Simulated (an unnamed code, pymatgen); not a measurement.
# What does CdCu2S2 look like in a diffractometer?

Space group P-3m1 (no. 164), a = 3.7997 Å, c = 6.4670 Å.

```csv
site,atom,x,y,z
1a,Cd,0,0,0
2d,Cu,1/3,2/3,0.3949
2d,S,1/3,2/3,0.7515
```

The structure is made up (other elements in a known structure type) and was relaxed with DFT (PBEsol) in that symmetry; it need not be stable.

Predict the lines for Fe Kα (mean) X-rays, λ = 1.93735 Å, 0° to 90° (lines of intensity 1 or more), with no thermal factor.

```csv
2θ (°),d (Å),I,hkl
34.864,3.2335,4.9,002
38.573,2.9328,100.0,101
49.669,2.3064,52.2,102
53.406,2.1557,6.5,003
61.310,1.8998,45.4,110
64.987,1.8032,26.5,013
72.508,1.6380,4.2,112
74.818,1.5945,14.7,201
82.689,1.4664,12.0,022
83.758,1.4511,9.1,104
85.629,1.4253,10.4,113
```

The strongest lines are 101 at 38.57°, 102 at 49.67° and 110 at 61.31°. These are simulated lines (pymatgen; kinematic powder X-ray diffraction, neutral independent atoms without anomalous dispersion, Lorentz-polarisation factor of an unpolarised beam without monochromator). In this Laue class inequivalent planes fall at the same angle; a line is named by one strong member, which may differ between radiations.

Measured cost of the runs behind these results (CdCu2S2), all on 4 threads of Intel Xeon 6975P-C (Granite Rapids), shared host:

| program | run | level | atoms | k-mesh | cutoff | wall time |
| --- | --- | --- | --- | --- | --- | --- |
| pymatgen | X-ray powder pattern | – | – | – | – | 1 s |
| unnamed code | cell relaxation | PBEsol, spin-polarised | 5 | 8×8×4 | 420 eV | 15 s |

[Logs are printed without paths, hosts, clocks, repeated set-up lines and the standing remarks that a program may print on its own settings, such as how far it seeks lower states.]

[A formula made up here can match a known compound.]
